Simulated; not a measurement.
# PbF2 (model cell, started as rutile): following an unstable mode, part 2 of 2

Wanted: the energy along a soft mode of PbF2 (model cell, started as rutile) and the structure at the end.

DFT PBEsol, scalar-relativistic, plane waves, PAW.

So far. Step 4 (The mode frozen in, largest atomic shift 0.22 Å): The run ends at a pressure of -0.25 GPa, with forces up to 0.16 eV/Å. Step 5 (Energy along the mode, all amplitudes (two of the runs …): The lowest of the steps tried is at 0.22 Å, 1.93 meV/atom below the parent; the bottom of the well need not coincide with a step.

The structure was built from a prototype and need not be the compound's stable phase.

## (6) Relaxing from the distorted cell

Starting from the lowest point found, all atoms and the cell are let go, so that strain and other modes of the same symmetry can join in.

input.yaml

```yaml
crystal:
  lattice:
    - [5.5955789177, 0.0, 0.0]
    - [0.0, 5.5955789177, 0.0]
    - [0.0, 0.0, 7.7761009538]
  atoms:
    - { symbol: Pb, position: [-0.0066491173, 0.0066491173, 0.0] }
    - { symbol: Pb, position: [0.0066491173, -0.0066491173, 0.5] }
    - { symbol: Pb, position: [0.5, 0.5, 0.25] }
    - { symbol: Pb, position: [0.5, 0.5, 0.75] }
    - { symbol: F, position: [0.3270455334, 0.2884159886, 0.0] }
    - { symbol: F, position: [0.2884159886, 0.3270455334, 0.5] }
    - { symbol: F, position: [0.7115840114, 0.6729544666, 0.0] }
    - { symbol: F, position: [0.6729544666, 0.7115840114, 0.5] }
    - { symbol: F, position: [0.807730761, 0.192269239, 0.2782918138] }
    - { symbol: F, position: [0.807730761, 0.192269239, 0.7217081862] }
    - { symbol: F, position: [0.192269239, 0.807730761, 0.2217081862] }
    - { symbol: F, position: [0.192269239, 0.807730761, 0.7782918138] }
kpoints:
  mp_grid: { grid: [4, 4, 4] }
hamiltonian:
  xc: pbesol
scf:
  occupations: { method: fixed }
output:
  forces: true
  stress: true
  eigenvalues: true
relax:
  adjacent_minimum: "off"
  f_tol: 0.002
  max_steps: 120
  cell: { stress_tol: 0.03 }
```

The run is started by

```console
$ dft run input.yaml --threads 8 --pin off --max-ram 14336MiB --backend cpu --events-out ev --progress --plain --runs-dir out
```

Numbers of over 12 decimals in the logs are rounded to 6 here.

The log of the run:

```text
[...]
Crystal: 12 atoms, lattice volume = 243.474 Å³
Basis set: ecut = 420 eV, 4773 PW (Γ), exchange–correlation on 80×80×108 points (8 copies of the dense FFT grid, shifted against one another)
Bands: 68, of which v1, the nominal top of the filled ones, is band 56 counted from 1 (55 counted from 0)
Symmetry: 8 space group operations
[...]
k-points: 21 of 64
[...]
SCF iter   1: F=—  HF=-53428.140432 eV  |F-HF|=—  |Δ(HF+E_count)|=         —  Δρ=1.21e-2  dr2=2.38e-1  ethr=1.77e-3  ⟨swp⟩=5.0  Hψ=4611  notcnv=0  defer=195
[...]
SCF iter   8: F=-53428.084831 eV  HF=-53428.084831 eV  |F-HF|=2.60e-8  |Δ(HF+E_count)|=   3.96e-7  Δρ=2.02e-6  dr2=1.36e-8  ethr=8.93e-11  ⟨swp⟩=11.7  Hψ=7488  notcnv=0
SCF 1 converged in 8 iterations: F = -53428.084831 eV  dr2 = 1.36e-8
[...]
relax step   1: F+E_penalty+E_count = -53428.08483110 eV  Δ(F+E_penalty+E_count) = +0.000e0 eV  max|allowed force component| = 1.100e-1 eV/Å  Δτ_max = 0.0000 Å  P = -0.250 GPa  Ω = 243.474 Å³  (8 SCF iters, dr2 threshold 1.00e-7 eV, accepted)
Crystal: 12 atoms, lattice volume = 240.164 Å³
Basis set: ecut = 420 eV, 4703 PW (Γ), exchange–correlation on 80×80×108 points (8 copies of the dense FFT grid, shifted against one another)
[...]
iter 1 solved again at ethr=4.64e-5 eV; its pass at ethr=3.10e-3 eV (dr2=5.20e-2 eV) is discarded
[...]
SCF iter   7: F=-53428.111451 eV  HF=-53428.111451 eV  |F-HF|=6.93e-8  |Δ(HF+E_count)|=   1.41e-6  Δρ=1.02e-5  dr2=1.67e-7  ethr=6.75e-10  ⟨swp⟩=11.4  Hψ=7745  notcnv=0
the search or the solves at the SCF's close seem to have found levels that the self-consistency loop had missed (the run counts 1). By its estimate they hold under 1e-12 electrons; where the run keeps them, the occupations were computed again with them
SCF 2 converged in 7 iterations: F = -53428.111451 eV  dr2 = 1.67e-7
[...]
relax step   2: F+E_penalty+E_count = -53428.11145091 eV  Δ(F+E_penalty+E_count) = -2.662e-2 eV  max|allowed force component| = 4.949e-2 eV/Å  Δτ_max = 0.0603 Å  P = +0.086 GPa  Ω = 240.164 Å³  energy of the carried Pulay correction = +8.933e-3 eV  (7 SCF iters, dr2 threshold 7.56e-7 eV, accepted)
Crystal: 12 atoms, lattice volume = 237.319 Å³
Basis set: ecut = 420 eV, 4607 PW (Γ), exchange–correlation on 80×80×108 points (8 copies of the dense FFT grid, shifted against one another)
[...]
SCF iter   8: F=-53428.131155 eV  HF=-53428.131155 eV  |F-HF|=6.08e-8  |Δ(HF+E_count)|=   5.28e-7  Δρ=3.29e-6  dr2=3.54e-8  ethr=1.37e-10  ⟨swp⟩=12.0  Hψ=7828  notcnv=0
SCF 3 converged in 8 iterations: F = -53428.131155 eV  dr2 = 3.54e-8
relax step   3: F+E_penalty+E_count = -53428.13115542 eV  Δ(F+E_penalty+E_count) = -1.970e-2 eV  max|allowed force component| = 3.368e-2 eV/Å  Δτ_max = 0.0807 Å  P = -0.105 GPa  Ω = 237.319 Å³  energy of the carried Pulay correction = +1.671e-2 eV  (8 SCF iters, dr2 threshold 1.53e-7 eV, accepted)
[... from here on, the SCF cycles and remarks between the steps are left out ...]
relax step   4: F+E_penalty+E_count = -53428.13397247 eV  Δ(F+E_penalty+E_count) = -2.817e-3 eV  max|allowed force component| = 2.784e-2 eV/Å  Δτ_max = 0.0111 Å  P = -0.046 GPa  Ω = 236.642 Å³  energy of the carried Pulay correction = +1.858e-2 eV  (7 SCF iters, dr2 threshold 7.09e-8 eV, accepted)
relax step   5: F+E_penalty+E_count = -53428.13536256 eV  Δ(F+E_penalty+E_count) = -1.390e-3 eV  max|allowed force component| = 3.678e-3 eV/Å  Δτ_max = 0.0123 Å  P = -0.016 GPa  Ω = 236.435 Å³  energy of the carried Pulay correction = +1.915e-2 eV  (7 SCF iters, dr2 threshold 4.85e-8 eV, accepted)
relax step   6: F+E_penalty+E_count = -53428.13591856 eV  Δ(F+E_penalty+E_count) = -5.560e-4 eV  max|allowed force component| = 1.848e-3 eV/Å  Δτ_max = 0.0039 Å  P = +0.008 GPa  Ω = 236.240 Å³  energy of the carried Pulay correction = +1.969e-2 eV  (8 SCF iters, dr2 threshold 8.45e-10 eV, accepted)
relax step   7: F+E_penalty+E_count = -53428.12146436 eV  Δ(F+E_penalty+E_count) = +1.445e-2 eV  max|allowed force component| = 1.790e-3 eV/Å  Δτ_max = 0.0000 Å  P = -0.124 GPa  Ω = 236.240 Å³  stress off target by 1.81e-1 GPa  SCF on the basis re-selected at this cell (its energy is not comparable with the rows above)  (7 SCF iters)
relax step   8: F+E_penalty+E_count = -53428.12689741 eV  Δ(F+E_penalty+E_count) = -5.433e-3 eV  max|allowed force component| = 3.232e-3 eV/Å  Δτ_max = 0.0136 Å  P = +0.032 GPa  Ω = 234.713 Å³  energy of the carried Pulay correction = +4.304e-3 eV  (8 SCF iters, dr2 threshold 8.15e-8 eV, accepted)
relax step   9: F+E_penalty+E_count = -53428.12677364 eV  Δ(F+E_penalty+E_count) = +1.238e-4 eV  max|allowed force component| = 4.277e-3 eV/Å  Δτ_max = 0.0044 Å  P = -0.040 GPa  Ω = 234.761 Å³  energy of the carried Pulay correction = +4.184e-3 eV  (7 SCF iters, dr2 threshold 5.07e-9 eV, rejected (line search))
relax step  10: F+E_penalty+E_count = -53428.12684063 eV  Δ(F+E_penalty+E_count) = +5.678e-5 eV  max|allowed force component| = 2.276e-4 eV/Å  Δτ_max = 0.0020 Å  P = +0.000 GPa  Ω = 234.745 Å³  energy of the carried Pulay correction = +4.219e-3 eV  (9 SCF iters, accepted)
relax step  11: F+E_penalty+E_count = -53428.12316120 eV  Δ(F+E_penalty+E_count) = +3.679e-3 eV  max|allowed force component| = 2.422e-4 eV/Å  Δτ_max = 0.0000 Å  P = -0.020 GPa  Ω = 234.745 Å³  stress off target by 3.54e-2 GPa  SCF on the basis re-selected at this cell (its energy is not comparable with the rows above)  (5 SCF iters)
relax step  12: F+E_penalty+E_count = -53428.12412127 eV  Δ(F+E_penalty+E_count) = -9.601e-4 eV  max|allowed force component| = 3.956e-4 eV/Å  Δτ_max = 0.0036 Å  P = -0.002 GPa  Ω = 234.428 Å³  energy of the carried Pulay correction = +8.960e-4 eV  (8 SCF iters, dr2 threshold 3.14e-9 eV, accepted)
[...]
SCF iter   5: F=-53428.123214 eV  HF=-53428.123214 eV  |F-HF|=2.91e-11  |Δ(HF+E_count)|=  1.46e-11  Δρ=9.82e-8  dr2=1.42e-11  ethr=1.00e-12  ⟨swp⟩=12.4  Hψ=7931  notcnv=0
SCF 13 converged in 5 iterations: F = -53428.123214 eV  dr2 = 1.42e-11
relax step  13: F+E_penalty+E_count = -53428.12321382 eV  Δ(F+E_penalty+E_count) = +9.075e-4 eV  max|allowed force component| = 3.991e-4 eV/Å  Δτ_max = 0.0000 Å  P = -0.005 GPa  Ω = 234.428 Å³  stress off target by 8.86e-3 GPa  SCF on the basis re-selected at this cell (its energy is not comparable with the rows above)  (5 SCF iters)
[...]
SCF converged after 5 iterations
Free energy (F): -53428.123214 eV
[...]
Internal energy: -53428.123214 eV  (E = F + TS)
E sigma→0 (E₀):  -53428.123214 eV
Fermi energy:    3.906167 eV
[...]
--- Forces (eV/Å), atoms counted from 1 ---
  atom   1  Pb     0.00007323    -0.00007323     0.00000000
  atom   2  Pb    -0.00007323     0.00007323     0.00000000
  atom   3  Pb     0.00000000     0.00000000     0.00000000
  atom   4  Pb     0.00000000     0.00000000     0.00000000
  atom   5  F     -0.00028314    -0.00039905     0.00000000
  atom   6  F     -0.00039905    -0.00028314     0.00000000
  atom   7  F      0.00039905     0.00028314     0.00000000
  atom   8  F      0.00028314     0.00039905     0.00000000
  atom   9  F      0.00025463    -0.00025463    -0.00018926
  atom  10  F      0.00025463    -0.00025463     0.00018926
  atom  11  F     -0.00025463     0.00025463     0.00018926
  atom  12  F     -0.00025463     0.00025463    -0.00018926
  max |Σ_I F_I| component: 1.84e-18 eV/Å
--- Stress (GPa, compression-positive) ---
       -0.008390       0.000467       0.000000
        0.000467      -0.008390       0.000000
        0.000000       0.000000       0.002050
  P = ⅓ Tr σ = -0.0049 GPa (-0.049 kbar)
--- Band table (eV; the first three rows and the last of 21) ---
  k-point 0: bands = [... 52 lower, 1.9724, 3.3771, 3.6405, 3.8366, 7.8509, 8.3036, 9.3777, 9.3791, ... 8 higher]
  k-point 1: bands = [... 52 lower, 1.9447, 3.0167, 3.8122, 3.8735, 8.1032, 8.5208, 9.3669, 9.4794, ... 8 higher]
  k-point 2: bands = [... 52 lower, 2.3858, 2.3858, 3.9062, 3.9062, 8.7346, 8.7346, 9.0897, 9.0897, ... 8 higher]
  k-point 20: bands = [... 52 lower, 3.1094, 3.1094, 3.2350, 3.2350, 8.3488, 8.3488, 8.4345, 8.4345, ... 8 higher]
--- Relaxed structure (10 steps of the walk, 9 accepted, 3 SCFs on fresh bases) ---
  F+E_penalty+E_count = -53428.12321382 eV   max|allowed force component| = 3.991e-4 eV/Å   (the final SCF, on the basis selected at the relaxed cell)
  cell:  # Å, volume = 234.4283 Å³
    - [5.453457, 0.00772721, 0.0]
    - [0.00772721, 5.453457, 0.0]
    - [0.0, 0.0, 7.882559]
  atoms:
    - { symbol: Pb, position: [-0.026074, 0.026074, 0] }
    - { symbol: Pb, position: [0.026074, -0.026074, 0.5] }
    - { symbol: Pb, position: [0.5, 0.5, 0.25] }
    - { symbol: Pb, position: [0.5, 0.5, 0.75] }
    - { symbol: F, position: [0.341962, 0.274644, 0] }
    - { symbol: F, position: [0.274644, 0.341962, 0.5] }
    - { symbol: F, position: [0.725356, 0.658038, 0] }
    - { symbol: F, position: [0.658038, 0.725356, 0.5] }
    - { symbol: F, position: [0.812261, 0.187739, 0.290900] }
    - { symbol: F, position: [0.812261, 0.187739, 0.709100] }
    - { symbol: F, position: [0.187739, 0.812261, 0.209100] }
    - { symbol: F, position: [0.187739, 0.812261, 0.790900] }
```

Run time: 37 s. Hardware: 8 threads of Arm Neoverse V2, shared host; peak memory 1.1 GiB.

The steps of the relaxation:

| step | energy less that of the first step (eV) | largest force component (eV/Å) | pressure (GPa) | volume (Å³) |
| --- | --- | --- | --- | --- |
| 1 | 0.0000 | 0.1100 | -0.25 | 243.47 |
| 2 | -0.0266 | 0.0495 | 0.09 | 240.16 |
| 3 | -0.0463 | 0.0337 | -0.10 | 237.32 |
| 4 | -0.0491 | 0.0278 | -0.05 | 236.64 |
| 5 | -0.0505 | 0.0037 | -0.02 | 236.43 |
| 6 | -0.0511 | 0.0018 | 0.01 | 236.24 |
| 7* | -0.0366 | 0.0018 | -0.12 | 236.24 |
| 8 | -0.0421 | 0.0032 | 0.03 | 234.71 |
| 9 | -0.0419 | 0.0043 | -0.04 | 234.76 |
| 10 | -0.0420 | 0.0002 | 0.00 | 234.74 |
| 11* | -0.0383 | 0.0002 | -0.02 | 234.74 |
| 12 | -0.0393 | 0.0004 | 0.00 | 234.43 |
| 13* | -0.0384 | 0.0004 | 0.00 | 234.43 |

Relaxation steps marked * repeat the geometry before them on a plane-wave basis chosen anew for their cell, so energy and pressure can jump there. Relaxation step 9 was tried and not accepted.

The run keeps the 8 symmetry operations that it works with, so distortions that break them were not tested.

| conventional cell, symmetrised | before | after | change |
| --- | --- | --- | --- |
| a (Å) | 7.913 | 7.723 | -2.4 % |
| b (Å) | 7.913 | 7.701 | -2.7 % |
| c (Å) | 7.776 | 7.883 | +1.4 % |
| volume (Å³/atom) | 20.29 | 19.54 | -3.7 % |

The atoms that moved most (Å, as changes of fractional coordinates times the final cell):

| atom | dx | dy | dz | length |
| --- | --- | --- | --- | --- |
| Pb1 | -0.106 | 0.106 | 0.000 | 0.150 |
| Pb2 | 0.106 | -0.106 | 0.000 | 0.150 |
| F6 | -0.075 | 0.081 | 0.000 | 0.111 |
| F5 | 0.081 | -0.075 | 0.000 | 0.111 |
| F7 | 0.075 | -0.081 | 0.000 | 0.111 |
| F8 | -0.081 | 0.075 | 0.000 | 0.111 |
| F11 | -0.025 | 0.025 | -0.099 | 0.105 |
| F9 | 0.025 | -0.025 | 0.099 | 0.105 |

Final coordinates:

```xyz
12
Lattice="5.4535 0.0077 0.0000 0.0077 5.4535 0.0000 0.0000 0.0000 7.8826" Properties=species:S:1:pos:R:3 pbc="T T T"
Pb   -0.1420    0.1420    0.0000
Pb    0.1420   -0.1420    3.9413
Pb    2.7306    2.7306    1.9706
Pb    2.7306    2.7306    5.9119
F     1.8670    1.5004    0.0000
F     1.5004    1.8670    3.9413
F     3.9608    3.5942    0.0000
F     3.5942    3.9608    3.9413
F     4.4311    1.0301    2.2930
F     4.4311    1.0301    5.5895
F     1.0301    4.4311    1.6482
F     1.0301    4.4311    6.2343
```

Numbers from this step:

```
pressure          : -0.004910 GPa
gap on the k-mesh : 3.716 eV
volume per atom   : 19.54 Å³
```

The distorted start has space group Cmcm; the relaxation ends in Cmcm.

## (7) Outcome

| Property | Result |
| --- | --- |
| unstable mode of the parent | q = (0, 0, -0.5), 60i cm⁻¹ |
| depth at the lowest point sampled | 1.93 meV/atom |
| largest atomic shift at that point | 0.22 Å |
| space group reached (within 0.01 Å) | Cmcm |
| energy gained over the parent (first relaxation, on the mesh of the frozen mode) | 5.13 meV/atom |
| volume per atom, phase reached | 19.5 Å³ |
| gap on the k-mesh, phase reached | 3.72 eV |

What this shows: Along this mode the structure falls into Cmcm, 5.13 meV/atom below the parent. At the parent's cell the well is 1.934 meV/atom deep on the steps tried, with its lowest point at a shift of 0.22 Å. Relaxing atoms and cell changes the gain by +3.20 meV/atom against the lowest step (energies at zero smearing). Most of the total comes from this relaxation. The modes of the phase reached were not computed on this path. Of the 3 patterns followed to their end from this parent, this one ends 13.5 meV/atom above the lowest, P4_12_12. Each path keeps the symmetry of its pattern, so a lower phase may lie along a pattern not tried. The q mesh is too sparse to interpolate, so only the solved wavevectors are given. The program warns that the interpolation holds no quadrupole term, so branches close to Γ can be off in this crystal. Spin-orbit coupling is left out, which can matter for the heavy elements here. The starting cell was built on a prototype and not taken from a measurement, so the phase need not exist.

[Logs are printed without paths, hosts, clocks, repeated set-up lines and the standing remarks that a program may print on its own settings, such as how far it seeks lower states.]

[Hosts, paths, dates, database ids (printed as entryN), source tags and the programs' standing remarks are cut or masked in the printed files.]
